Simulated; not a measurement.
# B on W(110): change of the work function

Aim: the work function of W(110) at several coverages of B (hollow site), and the dipole that each adsorbate carries.

Main program and level: unnamed code; plane-wave DFT, PBE, built-in PAW.

## Step 1: Set-up

The cell holds 4 atoms: 4 W. Its edges and angles: a = 2.737 Å, b = 2.737 Å, c = 24.703 Å, α = 90.0°, β = 90.0°, γ = 70.5°. Vacuum lies along c.

## Step 2: The clean slab

The bare slab comes first, as the zero from which every change is counted. The two lowest layers are held at bulk places and the upper ones relax. The dipole correction removes the false field that a one-sided slab makes across the periodic vacuum, so each face gets a flat vacuum level of its own.

File input.yaml:

```yaml
crystal:
  lattice:
    - [2.2344574285, -1.58, 0.0]
    - [2.2344574285, 1.58, 0.0]
    - [0.0, 0.0, 24.7033722856]
  atoms:
    - { symbol: W, position: [0.0, 0.0, 0.3643227287] }
    - { symbol: W, position: [0.5, 0.5, 0.4547742429] }
    - { symbol: W, position: [0.0, 0.0, 0.5452257571] }
    - { symbol: W, position: [0.5, 0.5, 0.6356772713] }
kpoints:
  mp_grid: { grid: [12, 12, 1] }
hamiltonian:
  xc: pbe
scf:
  occupations: { method: fermi_dirac, width: 0.1 }
  convergence: { dr2_threshold: 1.0e-08 }
efield:
  axis: 3
  dipole_correction: true
  ramp_position: 0.97
  ramp_width: 0.06
relax:
  f_tol: 0.02
  max_steps: 60
  constraints: [{ sites: [0, 1] }]
output:
  write_potential: true
  write_density: true
  volumetric_format: npy
```

The run is started by

```bash
$ dft run input.yaml --threads 4 --pin off --max-ram 16384MiB --backend cpu --events-out ev --progress --plain --runs-dir out
```

Numbers of over 12 decimals in the logs are rounded to 6 here.

The log of the run:

```text
Engine: dft, aarch64-unknown-linux-gnu
Pseudopotentials: kind: paw
Pseudopotential: W, paw, valence charge 14, recommended cutoff 420 eV (normal), W.paw
Functional definition: PBE
  parameter kappa = 0.804
  parameter beta = 0.066725
  exchange = pbe_x(kappa = kappa, mu = beta*pi^2/3)
  correlation = pbe_c(beta = beta)
Crystal: 4 atoms, lattice volume = 174.428 Å³
Basis set: ecut = 420 eV, 3461 PW (Γ), exchange–correlation on 40×40×360 points (8 copies of the dense FFT grid, shifted against one another)
Bands: 34, of which v1, the nominal top of the filled ones, is band 28 counted from 1 (27 counted from 0)
Symmetry: 4 space group operations
k-points: 43 of 144
Non-local potential: W, projectors of the file, l = 0: 3, l = 1: 2, l = 2: 2, l = 3: 1
PAW form: soft (Blöchl's): semilocal exchange-correlation on the pseudo side does not see the compensation charge
PAW one-centre angular grid: W, 590 points (default); XC on 64 Gauss nodes
Initial density: superposition of atomic densities (neutral atoms: chi_scale 0, normalization atom), corrected by the library's trained network
Initial wavefunctions: pseudopotential atomic-orbital guess
Functional: x = pbe(κ = 0.804, μ = 0.219515), c = pbe(β = 0.066725)
SCF iter   1: F=—  HF=-41536.547941 eV  |F-HF|=—  |Δ(HF+E_count)|=         —  Δρ=9.69e-3  dr2=1.99e0  ethr=1.77e-3  p=0.000 e·Å  D=4.83e-14 V/Å  ΔV_dip=-0.00 eV  dr2_dipole=2.75e-7  V_vac-E_F(+/−)=5.06/5.06 eV  ⟨swp⟩=7.9  Hψ=15776  notcnv=0  defer=16
efield: sawtooth ramp at fractional position 0.9700 (set: `efield.ramp_position`, or a place that a band, a saddle search or an elastic batch's reference lends), width 0.0600; the density the first Hamiltonian is built on has a dipole p = 0.000 e·Å; the dipole correction subtracts the counter field D = 4.83e-14 V/Å, which shifts the + side's vacuum level by -0.00 eV against the − side's; the planar-averaged density in the ramp window peaks in size at 1.1e-5 e/Å³
automatic band count: the SCF goes on with 40 bands, as 34 were too few: the levels above may hold too much charge
preconditioner: auto → LDOS  [metal: Δε(μ)=0.044 eV  Ē_g=6.098 eV  σ=0.100 eV  W_gap=0.11  n_scr=16 (ndim 8)  ℏωp=13.8 eV  f_vac=0.562  D(μ)=3.18/eV (n_scr^D=14)  β→1.0]
SCF iter   2: F=—  HF=-41536.463453 eV  |F-HF|=—  |Δ(HF+E_count)|=   8.45e-2  Δρ=3.80e-3  dr2=1.53e-1  ethr=1.77e-3  p=-0.000 e·Å  D=-1.41e-5 V/Å  ΔV_dip=0.00 eV  dr2_dipole=9.41e-8  V_vac-E_F(+/−)=4.91/4.91 eV  ⟨swp⟩=2.0  Hψ=2409  notcnv=0  defer=46
SCF iter   3: F=—  HF=-41536.454051 eV  |F-HF|=—  |Δ(HF+E_count)|=   9.40e-3  Δρ=7.33e-4  dr2=4.77e-3  ethr=2.73e-4  p=-0.000 e·Å  D=-5.84e-6 V/Å  ΔV_dip=0.00 eV  dr2_dipole=2.39e-8  V_vac-E_F(+/−)=4.90/4.90 eV  ⟨swp⟩=1.9  Hψ=2195  notcnv=0  defer=48
SCF iter   4: F=—  HF=-41536.453642 eV  |F-HF|=—  |Δ(HF+E_count)|=   4.09e-4  Δρ=2.26e-4  dr2=2.83e-4  ethr=8.51e-6  p=-0.000 e·Å  D=-2.80e-6 V/Å  ΔV_dip=0.00 eV  dr2_dipole=3.72e-9  V_vac-E_F(+/−)=4.90/4.90 eV  ⟨swp⟩=2.2  Hψ=2210  notcnv=0  defer=48
SCF iter   5: F=—  HF=-41536.453616 eV  |F-HF|=—  |Δ(HF+E_count)|=   2.57e-5  Δρ=8.21e-5  dr2=9.88e-6  ethr=5.05e-7  p=-0.000 e·Å  D=-1.58e-6 V/Å  ΔV_dip=0.00 eV  dr2_dipole=4.44e-10  V_vac-E_F(+/−)=4.90/4.90 eV  ⟨swp⟩=2.8  Hψ=2489  notcnv=0  defer=48
SCF iter   6: F=—  HF=-41536.453677 eV  |F-HF|=—  |Δ(HF+E_count)|=   6.09e-5  Δρ=1.85e-5  dr2=1.78e-6  ethr=1.76e-8  p=-0.000 e·Å  D=-3.96e-7 V/Å  ΔV_dip=0.00 eV  dr2_dipole=1.10e-14  V_vac-E_F(+/−)=4.90/4.90 eV  ⟨swp⟩=3.0  Hψ=2816  notcnv=0  defer=46
SCF iter   7: F=—  HF=-41536.453677 eV  |F-HF|=—  |Δ(HF+E_count)|=   1.78e-7  Δρ=5.89e-6  dr2=9.96e-8  ethr=3.18e-9  p=-0.000 e·Å  D=-1.01e-7 V/Å  ΔV_dip=0.00 eV  dr2_dipole=1.15e-12  V_vac-E_F(+/−)=4.90/4.90 eV  ⟨swp⟩=2.1  Hψ=2209  notcnv=0  defer=46
SCF iter   8: F=—  HF=-41536.453677 eV  |F-HF|=—  |Δ(HF+E_count)|=   1.72e-7  Δρ=2.09e-6  dr2=1.13e-8  ethr=1.79e-11  p=-0.000 e·Å  D=-5.65e-8 V/Å  ΔV_dip=0.00 eV  dr2_dipole=6.97e-14  V_vac-E_F(+/−)=4.90/4.90 eV  ⟨swp⟩=12.3  Hψ=12536  notcnv=0
SCF iter   9: F=-41536.453677 eV  HF=-41536.453677 eV  |F-HF|=2.90e-9  |Δ(HF+E_count)|=   2.45e-9  Δρ=6.34e-7  dr2=1.02e-9  ethr=1.79e-11  p=-0.000 e·Å  D=-1.55e-8 V/Å  ΔV_dip=0.00 eV  dr2_dipole=4.30e-15  V_vac-E_F(+/−)=4.90/4.90 eV  ⟨swp⟩=10.8  Hψ=10717  notcnv=0
SCF 1 converged in 9 iterations: F = -41536.453677 eV  dr2 = 1.02e-9
  greatest PAW one-centre occupation: 1.000 electrons in one spin orbital (limit 2), on the W atom at site 0 (counted from 0), in its partial waves of l = 0
relax step   1: F+E_penalty+E_count = -41536.45367728 eV  Δ(F+E_penalty+E_count) = +0.000e0 eV  max|allowed force component| = 6.535e-1 eV/Å  Δτ_max = 0.0000 Å  (9 SCF iters, accepted)
Bands: 40, of which v1, the nominal top of the filled ones, is band 28 counted from 1 (27 counted from 0)
Initial density: handed on by an earlier stage of this run
Initial wavefunctions: those handed on with the density
iter 1 solved again at ethr=9.58e-4 eV; its pass at ethr=3.10e-3 eV (dr2=5.36e-1 eV) is discarded
SCF iter   1: F=—  HF=-41536.451060 eV  |F-HF|=—  |Δ(HF+E_count)|=         —  Δρ=7.55e-3  dr2=5.51e-1  ethr=9.58e-4  p=-0.000 e·Å  D=-4.98e-7 V/Å  ΔV_dip=0.00 eV  dr2_dipole=8.25e-2  V_vac-E_F(+/−)=4.92/4.92 eV  ⟨swp⟩=1.6  Hψ=6453  notcnv=0  defer=49
efield: sawtooth ramp at fractional position 0.9700 (set: `efield.ramp_position`, or a place that a band, a saddle search or an elastic batch's reference lends), width 0.0600; the density the first Hamiltonian is built on has a dipole p = -0.000 e·Å; the dipole correction subtracts the counter field D = -4.98e-7 V/Å, which shifts the + side's vacuum level by +0.00 eV against the − side's; the planar-averaged density in the ramp window peaks in size at 4.2e-6 e/Å³
preconditioner: auto → LDOS  [metal: Δε(μ)=0.008 eV  Ē_g=6.108 eV  σ=0.100 eV  W_gap=0.02  n_scr=16 (ndim 8)  ℏωp=13.8 eV  f_vac=0.561  D(μ)=3.03/eV (n_scr^D=12)  β→1.0]
SCF iter   2: F=—  HF=-41536.439067 eV  |F-HF|=—  |Δ(HF+E_count)|=   1.20e-2  Δρ=5.12e-3  dr2=1.98e-1  ethr=9.58e-4  p=0.007 e·Å  D=7.37e-3 V/Å  ΔV_dip=-0.18 eV  dr2_dipole=2.51e-3  V_vac-E_F(+/−)=4.72/4.90 eV  ⟨swp⟩=2.7  Hψ=2768  notcnv=0  defer=49
SCF iter   3: F=—  HF=-41536.411540 eV  |F-HF|=—  |Δ(HF+E_count)|=   2.75e-2  Δρ=1.14e-3  dr2=8.39e-3  ethr=3.53e-4  p=0.005 e·Å  D=5.11e-3 V/Å  ΔV_dip=-0.13 eV  dr2_dipole=6.86e-5  V_vac-E_F(+/−)=4.79/4.91 eV  ⟨swp⟩=2.4  Hψ=2949  notcnv=0  defer=49
[...]
SCF iter   4: F=—  HF=-41536.466247 eV  |F-HF|=—  |Δ(HF+E_count)|=   1.02e-3  Δρ=1.79e-4  dr2=1.18e-4  ethr=9.14e-6  p=0.004 e·Å  D=3.68e-3 V/Å  ΔV_dip=-0.09 eV  dr2_dipole=5.74e-7  V_vac-E_F(+/−)=4.81/4.90 eV  ⟨swp⟩=2.5  Hψ=2483  notcnv=0  defer=49
SCF iter   5: F=—  HF=-41536.466260 eV  |F-HF|=—  |Δ(HF+E_count)|=   1.35e-5  Δρ=5.43e-5  dr2=8.97e-6  ethr=2.11e-7  p=0.003 e·Å  D=3.19e-3 V/Å  ΔV_dip=-0.08 eV  dr2_dipole=8.65e-7  V_vac-E_F(+/−)=4.82/4.90 eV  ⟨swp⟩=2.2  Hψ=2723  notcnv=0  defer=49
SCF iter   6: F=—  HF=-41536.466316 eV  |F-HF|=—  |Δ(HF+E_count)|=   5.58e-5  Δρ=1.68e-5  dr2=2.41e-6  ethr=1.60e-8  p=0.003 e·Å  D=2.93e-3 V/Å  ΔV_dip=-0.07 eV  dr2_dipole=2.53e-8  V_vac-E_F(+/−)=4.83/4.90 eV  ⟨swp⟩=2.8  Hψ=3011  notcnv=0  defer=49
SCF iter   7: F=—  HF=-41536.466316 eV  |F-HF|=—  |Δ(HF+E_count)|=   9.87e-8  Δρ=6.68e-6  dr2=1.22e-7  ethr=4.30e-9  p=0.003 e·Å  D=2.81e-3 V/Å  ΔV_dip=-0.07 eV  dr2_dipole=1.60e-9  V_vac-E_F(+/−)=4.83/4.90 eV  ⟨swp⟩=2.0  Hψ=2145  notcnv=0  defer=49
SCF iter   8: F=—  HF=-41536.466316 eV  |F-HF|=—  |Δ(HF+E_count)|=   1.35e-7  Δρ=2.67e-6  dr2=2.96e-8  ethr=2.18e-10  p=0.003 e·Å  D=2.77e-3 V/Å  ΔV_dip=-0.07 eV  dr2_dipole=8.00e-10  V_vac-E_F(+/−)=4.83/4.90 eV  ⟨swp⟩=3.0  Hψ=3071  notcnv=0  defer=49
SCF iter   9: F=-41536.466316 eV  HF=-41536.466316 eV  |F-HF|=3.74e-9  |Δ(HF+E_count)|=   1.98e-8  Δρ=7.34e-7  dr2=1.32e-9  ethr=1.79e-11  p=0.003 e·Å  D=2.76e-3 V/Å  ΔV_dip=-0.07 eV  dr2_dipole=5.96e-13  V_vac-E_F(+/−)=4.83/4.90 eV  ⟨swp⟩=11.1  Hψ=11214  notcnv=0
SCF 3 converged in 9 iterations: F = -41536.466316 eV  dr2 = 1.32e-9
relax step   3: F+E_penalty+E_count = -41536.46631625 eV  Δ(F+E_penalty+E_count) = -1.264e-2 eV  max|allowed force component| = 9.000e-2 eV/Å  Δτ_max = 0.0345 Å  (9 SCF iters, accepted)
SCF iter   1: F=—  HF=-41536.467006 eV  |F-HF|=—  |Δ(HF+E_count)|=         —  Δρ=7.95e-4  dr2=4.51e-3  ethr=1.73e-4  p=0.003 e·Å  D=2.76e-3 V/Å  ΔV_dip=-0.07 eV  dr2_dipole=5.29e-4  V_vac-E_F(+/−)=4.83/4.90 eV  ⟨swp⟩=2.1  Hψ=2956  notcnv=0  defer=49
efield: sawtooth ramp at fractional position 0.9700 (set: `efield.ramp_position`, or a place that a band, a saddle search or an elastic batch's reference lends), width 0.0600; the density the first Hamiltonian is built on has a dipole p = 0.003 e·Å; the dipole correction subtracts the counter field D = 2.76e-3 V/Å, which shifts the + side's vacuum level by -0.07 eV against the − side's; the planar-averaged density in the ramp window peaks in size at 2.5e-6 e/Å³
preconditioner: auto → LDOS  [metal: Δε(μ)=0.042 eV  Ē_g=6.069 eV  σ=0.100 eV  W_gap=0.10  n_scr=16 (ndim 8)  ℏωp=13.8 eV  f_vac=0.561  D(μ)=3.08/eV (n_scr^D=14)  β→1.0]
SCF iter   2: F=—  HF=-41536.466782 eV  |F-HF|=—  |Δ(HF+E_count)|=   2.25e-4  Δρ=3.58e-4  dr2=1.22e-3  ethr=8.05e-6  p=0.002 e·Å  D=2.05e-3 V/Å  ΔV_dip=-0.05 eV  dr2_dipole=4.65e-5  V_vac-E_F(+/−)=4.85/4.90 eV  ⟨swp⟩=2.0  Hψ=2582  notcnv=0  defer=49
SCF iter   3: F=—  HF=-41536.466693 eV  |F-HF|=—  |Δ(HF+E_count)|=   8.84e-5  Δρ=1.37e-4  dr2=1.44e-4  ethr=2.17e-6  p=0.002 e·Å  D=2.31e-3 V/Å  ΔV_dip=-0.06 eV  dr2_dipole=1.26e-5  V_vac-E_F(+/−)=4.84/4.90 eV  ⟨swp⟩=2.0  Hψ=2277  notcnv=0  defer=49
SCF iter   4: F=—  HF=-41536.466668 eV  |F-HF|=—  |Δ(HF+E_count)|=   2.55e-5  Δρ=3.26e-5  dr2=6.82e-6  ethr=2.57e-7  p=0.002 e·Å  D=2.20e-3 V/Å  ΔV_dip=-0.05 eV  dr2_dipole=8.20e-7  V_vac-E_F(+/−)=4.84/4.90 eV  ⟨swp⟩=3.4  Hψ=3097  notcnv=0  defer=49
SCF iter   5: F=—  HF=-41536.466723 eV  |F-HF|=—  |Δ(HF+E_count)|=   5.51e-5  Δρ=1.10e-5  dr2=2.53e-7  ethr=1.22e-8  p=0.002 e·Å  D=2.19e-3 V/Å  ΔV_dip=-0.05 eV  dr2_dipole=5.43e-9  V_vac-E_F(+/−)=4.84/4.90 eV  ⟨swp⟩=2.5  Hψ=2375  notcnv=0  defer=49
SCF iter   6: F=—  HF=-41536.466723 eV  |F-HF|=—  |Δ(HF+E_count)|=   2.64e-7  Δρ=4.53e-6  dr2=3.51e-8  ethr=4.52e-10  p=0.002 e·Å  D=2.20e-3 V/Å  ΔV_dip=-0.05 eV  dr2_dipole=1.68e-10  V_vac-E_F(+/−)=4.84/4.90 eV  ⟨swp⟩=2.8  Hψ=3016  notcnv=0  defer=49
SCF iter   7: F=-41536.466723 eV  HF=-41536.466723 eV  |F-HF|=5.69e-9  |Δ(HF+E_count)|=   7.88e-8  Δρ=1.73e-6  dr2=9.35e-9  ethr=1.79e-11  p=0.002 e·Å  D=2.20e-3 V/Å  ΔV_dip=-0.05 eV  dr2_dipole=1.03e-12  V_vac-E_F(+/−)=4.84/4.90 eV  ⟨swp⟩=11.5  Hψ=11409  notcnv=0
SCF 4 converged in 7 iterations: F = -41536.466723 eV  dr2 = 9.35e-9
relax step   4: F+E_penalty+E_count = -41536.46672319 eV  Δ(F+E_penalty+E_count) = -4.069e-4 eV  max|allowed force component| = 1.129e-2 eV/Å  Δτ_max = 0.0139 Å  (7 SCF iters, accepted)
NSCF: frozen V_eff on 43 k-points
the band table was solved once a step of the walk had ended and its energy, with any forces and stress, was formed, with the checks that follow a solve (9071 applications of the Hamiltonian). They found nothing against the state; the energy, forces and stress were not computed again (output.eigenvalues in the input reference)
WARN: The output density's exchange-correlation potential varies sharply where the density is thin. Do not read a vacuum level from v_tot or v_xc, or from such a field of the output density. On a cell that repeats whose density bears no net charge and no dipole along the vacuum's axis use v_es (v_loc + v_h of the components); under efield.dipole_correction with no amplitude use v_es + v_field, which holds any externa [...]
SCF converged after 7 iterations
Free energy (F): -41536.466723 eV
Harris-Foulkes:  -41536.466723 eV  (|F-HF|=5.69e-9)
Internal energy: -41536.366955 eV  (E = F + TS)
E sigma→0 (E₀):  -41536.416839 eV
Entropy (-TS):   -0.099768 eV (-24.942 meV/atom)
Fermi energy:    5.203880 eV
Dipole field:    D = 0.002197 V/Å  (p = 0.002118 e·Å, saw-weighted, corrected)
Work function:   Φ+ = 4.8447 eV   Φ− = 4.8989 eV
Levels:          The Fermi level and band energies are counted from a zero that moves with the ramp; work functions are not
--- Per-component energies (eV) ---
  E_band       = -1291.057248
  E_kinetic    = 1792.505388
  E_local      = -71121.558076  (includes V_loc(G=0)·N_el)
  E_nonlocal   = 4.576205
  E_hartree    = 34741.224890
  E_xc         = -1063.352008
  E_vxc        = -949.335306  (∫ρ·V_xc dr)
  E_paw        = -34249.938995  (= ΣΔE_a)
  E_vpaw       = -499.704010  (= ΣTr[D̂ρ^β])
  E_aug_tail   = -0.000235  (compensation charges beyond the density's cutoff)
  E_efield     = 0.000002  (sawtooth field / dipole correction)
  E_vefield    = -0.001025  (∫n·V_field dr)
  E_ewald      = 28360.175874
  E_smearing   = -0.099768  (= −TS)
  E_closure    = -0.000000  (closes the sum)
  Σ components = -41536.466723   (vs F -41536.466723, Δ=0.00e0)
--- Forces (eV/Å), atoms counted from 1 ---
  atom   1  W      0.00000000     0.00000000     0.36117714
  atom   2  W      0.00000000    -0.00000000    -0.34159757
  atom   3  W      0.00000000    -0.00000000    -0.00830034
  atom   4  W      0.00000000    -0.00000000    -0.01129449
  max |Σ_I F_I| component: 1.53e-5 eV/Å
--- Band table (eV; the first three rows and the last of 43) ---
  k-point 0: bands = [... 24 lower, 3.7540, 3.7892, 3.9762, 4.5401, 4.8127, 5.7605, 6.0199, 6.9297, ... 8 higher]
  k-point 1: bands = [... 24 lower, 3.5720, 3.7614, 4.1231, 4.4811, 4.8136, 5.3411, 6.2452, 6.7515, ... 8 higher]
  k-point 2: bands = [... 24 lower, 3.3977, 3.5331, 3.9616, 4.3822, 4.9156, 5.2947, 6.6226, 6.6532, ... 8 higher]
  k-point 42: bands = [... 24 lower, 3.7933, 5.7375, 5.8442, 6.2645, 6.3571, 6.8712, 7.2505, 8.8378, ... 8 higher]
--- Relaxed structure (4 steps of the walk, 3 accepted, 0 SCFs on fresh bases) ---
  F+E_penalty+E_count = -41536.46672319 eV   max|allowed force component| = 1.129e-2 eV/Å
  atoms:
    - { symbol: W, position: [0.0, 0.0, 0.3643227287] }
    - { symbol: W, position: [0.5, 0.5, 0.4547742429] }
    - { symbol: W, position: [-6.653931166577865e-19, 6.653931166577865e-19, 0.546759] }
    - { symbol: W, position: [0.5, 0.5, 0.635499] }
```

Wall time 30 s (4 threads of Arm Neoverse V1, shared host); peak memory 0.59 GiB.

Relaxation path:

| step | energy less that of the first step (eV) | largest force component (eV/Å) |
| --- | --- | --- |
| 1 | 0.0000 | 0.6535 |
| 2 | 0.0440 | 1.3654 |
| 3 | -0.0126 | 0.0900 |
| 4 | -0.0130 | 0.0113 |

Relaxation step 2 was tried and not accepted.

Forces are held to the 4 operations that the run works with; a distortion that breaks them can't arise in this run.

The atoms that moved most (Å):

| atom | dx | dy | dz | length |
| --- | --- | --- | --- | --- |
| W3 | 0.000 | 0.000 | 0.038 | 0.038 |

This step gave:

| Quantity | Value |
| --- | --- |
| energy at zero smearing | -41536.4168 eV |
| work function, upper face | 4.845 eV |
| work function, lower face | 4.899 eV |
| dipole along the normal | 0.002118 e·Å |
| step between the vacuum levels | -0.05428 eV |

Running mean over 2.234 Å of the planar mean; the ramp of the sawtooth is left out. Electron's electrostatic potential energy less the Fermi level against z:

z (Å), electron's electrostatic potential energy less the Fermi level (eV) and a bar from the least value:
```
      3.5        4.9 ##############################
      4.0        4.9 ##############################
      4.5        4.9 ##############################
      5.0        4.9 ##############################
      5.5        4.9 ##############################
      6.0        4.8 ##############################
      6.5        4.4 #############################
      7.0        3.3 ###########################
      7.5       -0.1 ######################
      8.0       -5.8 ############
      8.5      -10.5 ####
      9.0      -12.2 #
      9.5      -12.5 #
     10.0      -12.6 #
     10.5      -12.7 #
     11.0      -12.7 #
     11.5      -12.7 #
     12.0      -12.5 #
     12.5      -12.4 #
     13.0      -12.6 #
     13.5      -12.8 
     14.0      -13.0 
     14.5      -13.1 
     15.0      -12.9 
     15.5      -12.5 #
     16.0      -11.5 ###
     16.5       -8.0 #########
     17.0       -2.3 ##################
     17.5        2.2 ##########################
     18.0        4.1 #############################
     18.5        4.6 ##############################
     19.0        4.8 ##############################
     19.5        4.8 ##############################
     20.0        4.8 ##############################
     20.5        4.8 ##############################
     21.0        4.8 ##############################
     21.5        4.8 ##############################
```

The relaxation took 4 steps and lowered the energy by 0.013 eV; the largest force on the free atoms ends at 0.011 eV/Å.

The work function of the upper face is 4.84 eV.

[end of part 1 of 4]

[Logs are printed without paths, hosts, clocks, repeated set-up lines and the standing remarks that a program may print on its own settings, such as how far it seeks lower states.]

[Hosts, paths, dates, database ids (printed as entryN), source tags and the programs' standing remarks are cut or masked in the printed files.]

[Maps of the electrostatic potential energy from the program leave out the sawtooth potential of an applied field or a dipole correction, so their vacuum need not be flat; planar profiles and work functions include it.]
